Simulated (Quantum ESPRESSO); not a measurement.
Computed results, one entry a study.

### Effective band structure of AlGa3As4 (Ga on 75 % of the Al sites, one arrangement)

The structure is orthorhombic, space group Amm2 (No. 38). The conventional cell has a = 3.999 Å, b = 7.997 Å, c = 11.310 Å, α = 90.00°, β = 90.00°, γ = 90.00°. Al has 4 As at 2.45 Å nearest. Nearest to Ga lie 4 As at 2.45 Å. Ga has 4 As at 2.45 Å nearest. Nearest to As lie 3 Ga at 2.45 Å and 1 Al at 2.45 Å. As has 2 Ga at 2.45 Å and 2 Al at 2.45 Å nearest. Nearest to As lie 4 Ga at 2.45 Å. It derives from AlAs. Farther neighbours are not listed.

```yaml
method: DFT, LDA, plane waves, ultrasoft GBRV pseudopotentials, scalar-relativistic
program: Quantum ESPRESSO 7.5
settings_of_one_run: cutoff 544.2 eV, 4×4×4 k-mesh, fd occupations, smearing width 0.02 eV, gbrv-lda-1.5, 99 bands, photon energies (21.2, 150, 1486.7, 2984.3, 8047.8) eV, gaussian fwhm 0.1 eV, lorentzian fwhm at zero 0.1 eV, sample temperature 300 K, light unpolarised, analyser angle 45 deg from the beam (unpolarised) or the polarisation (linear), emission gaussian fwhm 0.5 eV, DOS method Gaussian
cost: 4 runs, 9.1 min in all on 8 MPI ranks of Arm Neoverse V1, shared host (the runs of this entry)
notes: The structure was built from a prototype and need not be the compound’s stable phase. At 1486.7 eV the valence spectrum has its highest listed peaks within 13 eV at 2.3 eV (As 4p), 6.4 eV (mixed, As 4p leading), 10.3 eV (As 4s), 10.6 eV (As 4s) and 10.9 eV (As 4s), and the deeper Ga 3d line at 14.7 eV is higher still (without the spin–orbit splitting that a measurement shows). Semilocal Kohn–Sham gaps are too small.
least_gap_of_the_main_run_on_its_meshes_and_path: 0.53 eV
valence_top_among_the_solved_points: 0.00 eV, weight 0.99 at (0.00, 0.00, 0.00) of the small cell's zone
conduction_bottom_among_the_solved_points: 0.53 eV, weight 0.84 at (0.00, 0.00, 0.00) of the small cell's zone
weight_of_the_stored_levels_near_the_edges_6_ev_each_way_at_most_held_by_levels_of_under_half_a_state: 17 %, in 4.9 levels a point
```

In AlGa3As4 (Ga on 75 % of the Al sites, one arrangement), 72 % of the unfolded weight of the stored levels near the edges (6 eV each way at most) lies in levels of weight 0.8 or more, which follow one band of the small cell, and 17 % in levels under 0.5; close or degenerate levels can share a band's weight without a visible splitting, and the cell has a gap of 0.53 eV. At 21.2 eV the valence spectrum has its highest listed peaks within 10.8 eV at 1.1 eV (As 4p), 1.7 eV (As 4p), 1.9 eV (As 4p), 2.3 eV (As 4p) and 3.0 eV (As 4p).

[Logs are printed without paths, hosts, clocks, repeated set-up lines and the standing remarks that a program may print on its own settings, such as how far it seeks lower states.]

[Hosts, paths, dates, database ids (printed as entryN), source tags and the programs' standing remarks are cut or masked in the printed files.]

[Maps of the electrostatic potential energy from the unnamed code leave out the sawtooth potential of an applied field or a dipole correction, so their vacuum need not be flat; work functions include it.]
